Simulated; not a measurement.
# Al(100) / 5.0 Å / 3 layers Cr(100) / 5.0 Å / Al(100): current against voltage, part 2 of 2

Does scattering inside the middle film matter for Al(100) / 5.0 Å / 3 layers Cr(100) / 5.0 Å / Al(100)?

unnamed code; plane-wave DFT, PBE, PAW files; density and current solved under bias between two reservoirs (Landauer), atoms on ideal sites; PAW set soft_1.

So far. Step 2 (With a voltage probe of 100 meV): The biased cycles converged, and the potential of a lead differs from one period to the next by at most 52 meV, more than the few hundredths of an eV wanted.

## Step 3: Coherent transport alone

The probe is taken away, which leaves coherent transport: elastic scattering and the film's resonances stay, the loss of phase and energy in the film goes, and states bound in the film are filled by rule, by the side they lie on.

The input, input.yaml:

```yaml
crystal:
  lattice:
    - [2.862347037, 0.0, 0.0]
    - [0.0, 2.862347037, 0.0]
    - [0.0, 0.0, 71.4551640178]
  atoms:
    - { symbol: Al, position: [0.0, 0.0, 0.0979635285] }
    - { symbol: Al, position: [0.5, 0.5, 0.1262887732] }
    - { symbol: Al, position: [0.0, 0.0, 0.1546140178] }
    - { symbol: Al, position: [0.5, 0.5, 0.1829392624] }
    - { symbol: Al, position: [0.0, 0.0, 0.211264507] }
    - { symbol: Al, position: [0.5, 0.5, 0.2395897516] }
    - { symbol: Al, position: [0.0, 0.0, 0.2679149963] }
    - { symbol: Al, position: [0.5, 0.5, 0.2962402409] }
    - { symbol: Al, position: [0.0, 0.0, 0.3245654855] }
    - { symbol: Al, position: [0.5, 0.5, 0.3528907301] }
    - { symbol: Al, position: [0.0, 0.0, 0.3812159747] }
    - { symbol: Al, position: [0.5, 0.5, 0.4095412193] }
    - { symbol: Cr, position: [0.0, 0.0, 0.4795151683] }
    - { symbol: Cr, position: [0.5, 0.5, 0.5] }
    - { symbol: Cr, position: [0.0, 0.0, 0.5204848317] }
    - { symbol: Al, position: [0.5, 0.5, 0.5904587807] }
    - { symbol: Al, position: [0.0, 0.0, 0.6187840253] }
    - { symbol: Al, position: [0.5, 0.5, 0.6471092699] }
    - { symbol: Al, position: [0.0, 0.0, 0.6754345145] }
    - { symbol: Al, position: [0.5, 0.5, 0.7037597591] }
    - { symbol: Al, position: [0.0, 0.0, 0.7320850037] }
    - { symbol: Al, position: [0.5, 0.5, 0.7604102484] }
    - { symbol: Al, position: [0.0, 0.0, 0.788735493] }
    - { symbol: Al, position: [0.5, 0.5, 0.8170607376] }
    - { symbol: Al, position: [0.0, 0.0, 0.8453859822] }
    - { symbol: Al, position: [0.5, 0.5, 0.8737112268] }
    - { symbol: Al, position: [0.0, 0.0, 0.9020364715] }
kpoints:
  mp_grid: { grid: [7, 7, 1] }
hamiltonian:
  xc: pbe
  pseudopotentials: { kind: paw, paw: { folder: soft_1 } }
scf:
  occupations: { method: fermi_dirac, width: 0.1 }
  max_iter: 80
output:
  current_voltage:
    leads: [[5, 7], [20, 22]]
    bias: [0.5]
    kmesh: [12, 12]
    de: 0.036
    electrode_ends: [11, 15]
  write_potential: true
  write_density: true
  volumetric_format: npy
```

Started as:

```bash
dft run input.yaml --threads 4 --pin off --max-ram 15360MiB --backend cpu --events-out ev --progress --plain --runs-dir out
```

Numbers of over 12 decimals in the logs are rounded to 6 here.

The program printed:

```text
[...]
Crystal: 27 atoms, lattice volume = 585.434 Å³
Basis set: ecut = 420 eV, 11459 PW (Γ)
Bands: 84, of which v1, the nominal top of the filled ones, is band 57 counted from 1 (56 counted from 0)
Symmetry: 16 space group operations
[...]
k-points: 10 of 49
[...]
SCF iter   1: F=—  HF=-23039.689162 eV  |F-HF|=—  |Δ(HF+E_count)|=         —  Δρ=1.10e-1  dr2=1.37e3  ethr=3.10e-3  ⟨swp⟩=9.2  Hψ=4385  notcnv=0  defer=2
[...]
SCF iter  15: F=-23027.915748 eV  HF=-23027.915748 eV  |F-HF|=2.53e-8  |Δ(HF+E_count)|=   2.75e-8  Δρ=1.17e-6  dr2=2.88e-8  ethr=8.77e-11  ⟨swp⟩=25.6  Hψ=4003  notcnv=0
SCF 1 converged in 15 iterations: F = -23027.915748 eV  dr2 = 2.88e-8
[...]
bias +0 V, iteration  1: dr2 6.19e-2 eV, mean Fermi level 5.5074 eV
bias +0 V, iteration  2: dr2 1.52e-3 eV, mean Fermi level 5.5024 eV
bias +0 V, iteration  3: dr2 1.21e-3 eV, mean Fermi level 5.5018 eV
bias +0 V, iteration  4: dr2 1.03e-4 eV, mean Fermi level 5.5017 eV
bias +0 V, iteration  5: dr2 6.49e-6 eV, mean Fermi level 5.5016 eV
bias +0 V, iteration  6: dr2 7.51e-7 eV, mean Fermi level 5.5015 eV
bias +0 V, iteration  7: dr2 6.14e-8 eV, mean Fermi level 5.5015 eV
bias +0.5 V, iteration  1: dr2 1.19e2 eV, mean Fermi level 5.4823 eV
bias +0.5 V, iteration  2: dr2 1.98e1 eV, mean Fermi level 5.4976 eV
bias +0.5 V, iteration  3: dr2 1.67e-1 eV, mean Fermi level 5.5075 eV
bias +0.5 V, iteration  4: dr2 1.05e-2 eV, mean Fermi level 5.5072 eV
bias +0.5 V, iteration  5: dr2 1.44e-2 eV, mean Fermi level 5.5064 eV
bias +0.5 V, iteration  6: dr2 1.52e-3 eV, mean Fermi level 5.5077 eV
bias +0.5 V, iteration  7: dr2 1.75e-4 eV, mean Fermi level 5.5082 eV
bias +0.5 V, iteration  8: dr2 1.29e-5 eV, mean Fermi level 5.5084 eV
bias +0.5 V, iteration  9: dr2 1.12e-6 eV, mean Fermi level 5.5084 eV
bias +0.5 V, iteration 10: dr2 9.33e-7 eV, mean Fermi level 5.5084 eV
bias +0.5 V, iteration 11: dr2 2.26e-7 eV, mean Fermi level 5.5084 eV
bias +0.5 V, iteration 12: dr2 3.84e-9 eV, mean Fermi level 5.5084 eV
transmission: 116 of 1148 steps passed
transmission: 231 of 1148 steps passed
[...]
transmission: 1148 of 1148 steps passed
[...]
SCF converged after 15 iterations
Free energy (F): -23027.915748 eV
[...]
Internal energy: -23027.387059 eV  (E = F + TS)
E sigma→0 (E₀):  -23027.651403 eV
Entropy (-TS):   -0.528689 eV (-19.581 meV/atom)
Fermi energy:    5.513703 eV
[...]
--- Band table (eV; the first three rows and the last of 10) ---
  k-point 0: bands = [... 53 lower, 6.2861, 6.3040, 6.5238, 7.1267, 7.1267, 7.2866, 7.5132, 7.5609, ... 23 higher]
  k-point 1: bands = [... 53 lower, 6.2730, 6.5731, 6.5813, 6.7366, 7.1130, 7.1136, 7.2891, 7.3102, ... 23 higher]
  k-point 2: bands = [... 53 lower, 4.6282, 4.7231, 4.7231, 5.0619, 5.3113, 5.3114, 5.8779, 5.9467, ... 23 higher]
  k-point 9: bands = [... 53 lower, 4.9327, 4.9327, 5.3661, 5.3662, 5.3685, 5.3687, 5.5418, 5.5418, ... 23 higher]
--- Current–voltage curve ---
[...]
electrodes : end at 29.26 and 42.19 Å
  density    : 139 bands, filled at a thermal energy of 1.000e-1 eV; current at 300 K
[...]
At 0 V the conductance is 5.0208e-6 S, 6.1281e13 S/m².
  At 0.5 V, more electrons lie in bound states, which couple to no lead and are filled by their side, than have moved since 0 V: before a thin film that holds them the field can be low. See output.current_voltage.electrode_ends.
```

It took 2.9 min on 4 threads of Arm Neoverse V2, shared host; peak memory 2.6 GiB; 11 min of CPU time.

Numbers from this step:

- conductance at 0 V: 6.13e13 S/m²
- conductance at 0 V per cell: 0.06480 G₀
- current at 0.5 V: 2.88e-6 A
- voltage drop at 0.5 V: 0.4762 V
- I/V at the lowest positive bias, per cell: 0.07442 G₀

Cell area 8.193 Å². The current through one cell, I by bias:

```
bias (V)  current through one cell, I (μA)
   0.000                                 0
   0.500                              2.88
```

Curves for up to five of the biases; the window between the two Fermi levels is ±V/2. Table of transmission per spin, zone mean by energy, zero at the mean Fermi level; read off at these points:

```
energy (eV)     0 V    0.5 V
     -0.540       -  0.00790
     -0.504       -   0.0590
     -0.468       -   0.0443
     -0.432       -   0.0713
     -0.396       -   0.0352
     -0.360       -   0.0314
     -0.324       -   0.0367
     -0.288  0.0433   0.0508
     -0.252  0.0753    0.121
     -0.216  0.0937   0.0852
     -0.180  0.0870   0.0792
     -0.144  0.0941    0.101
     -0.108   0.109   0.0826
     -0.072  0.0698   0.0596
     -0.036  0.0585   0.0622
      0.000  0.0643   0.0527
      0.036  0.0581   0.0601
      0.072  0.0943   0.0970
      0.108  0.0497   0.0735
      0.144  0.0733   0.0580
      0.180  0.0989   0.0893
      0.216  0.0697   0.0472
      0.252  0.0927   0.0770
      0.288  0.0571   0.0439
      0.324       -   0.0262
      0.360       -   0.0199
      0.396       -   0.0233
      0.432       -   0.0341
      0.468       -   0.0307
      0.504       -   0.0344
      0.540       -   0.0800
```

Table of open channels of the leads at 0 V, zone mean by energy, zero at the Fermi level:

| energy (eV) | channels left | channels right |
| --- | --- | --- |
| -0.288 | 1.73 | 1.73 |
| -0.252 | 1.73 | 1.73 |
| -0.216 | 1.73 | 1.73 |
| -0.180 | 1.73 | 1.73 |
| -0.144 | 1.73 | 1.73 |
| -0.108 | 1.78 | 1.78 |
| -0.072 | 1.78 | 1.78 |
| -0.036 | 1.59 | 1.59 |
| 0.000 | 1.59 | 1.59 |
| 0.036 | 1.65 | 1.65 |
| 0.072 | 1.56 | 1.56 |
| 0.108 | 1.48 | 1.48 |
| 0.144 | 1.48 | 1.48 |
| 0.180 | 1.49 | 1.49 |
| 0.216 | 1.49 | 1.49 |
| 0.252 | 1.49 | 1.49 |
| 0.288 | 1.60 | 1.60 |

The Hartree potential energy less that at 0 V, planar mean, 0.5 V by z:

| z (Å) | Hartree potential energy less that at 0 V, planar mean, 0.5 V (eV) |
| --- | --- |
| 0 | -0.00787 |
| 2 | 0.0907 |
| 4 | 0.188 |
| 6 | 0.256 |
| 8 | 0.258 |
| 10 | 0.255 |
| 12 | 0.255 |
| 14 | 0.253 |
| 16 | 0.252 |
| 18 | 0.251 |
| 20 | 0.249 |
| 22 | 0.248 |
| 24 | 0.250 |
| 26 | 0.247 |
| 28 | 0.250 |
| 30 | 0.249 |
| 32 | 0.0101 |
| 34 | -0.00154 |
| 36 | -0.00123 |
| 38 | -0.0596 |
| 40 | -0.171 |
| 42 | -0.234 |
| 44 | -0.232 |
| 46 | -0.229 |
| 48 | -0.231 |
| 50 | -0.227 |
| 52 | -0.225 |
| 54 | -0.232 |
| 56 | -0.241 |
| 58 | -0.244 |
| 60 | -0.240 |
| 62 | -0.235 |
| 64 | -0.238 |
| 66 | -0.244 |
| 68 | -0.176 |
| 70 | -0.0794 |

The conductance at 0 V is 6.1e13 S/m², 4.6 % under the 6.4e13 S/m² of the last finished run.

## Step 4: Results

| Quantity | Value |
| --- | --- |
| conductance at 0 V, with the probe | 6.4e13 S/m² |
| current density at 0.5 V, with the probe | 3.17e13 A/m² |
| voltage drop at 0.5 V, with the probe | 0.474 V |

What this shows: With the voltage probe the junction passes 3.2e13 A/m² at 0.5 V and has a conductance of 6.4e13 S/m² at 0 V. With 0.068 G0 per surface cell the junction lies between tunnelling and contact. 94.8 % of the bias falls between the cuts in the two leads at 0.5 V, the rest at the reservoirs. The leads' potential fails to repeat by up to 52 meV, more than the few hundredths of an eV wanted. On every other k-point the current with the probe differs by up to 5.4 % (at 0.5 V), a sign, though no proof, that the mesh serves. On every other k-point the current without the probe differs by up to 0.46 % (at 0.5 V), a sign, though no proof, that the mesh serves. With the voltage probe the current at 0.5 V is 0.900 times that of coherent transport alone; a probe lets electrons enter the film and leave at another wavevector and energy, and it also changes the film's filling under bias. The runs have no spin polarisation, although Cr can order magnetically, which would change the channels. Cr(100) is compressed by 0.75 % in plane to fit Al(100), at its own atomic volume.

[Logs are printed without paths, hosts, clocks, repeated set-up lines and the standing remarks that a program may print on its own settings, such as how far it seeks lower states.]

[Hosts, paths, dates, database ids (printed as entryN), source tags and the programs' standing remarks are cut or masked in the printed files.]
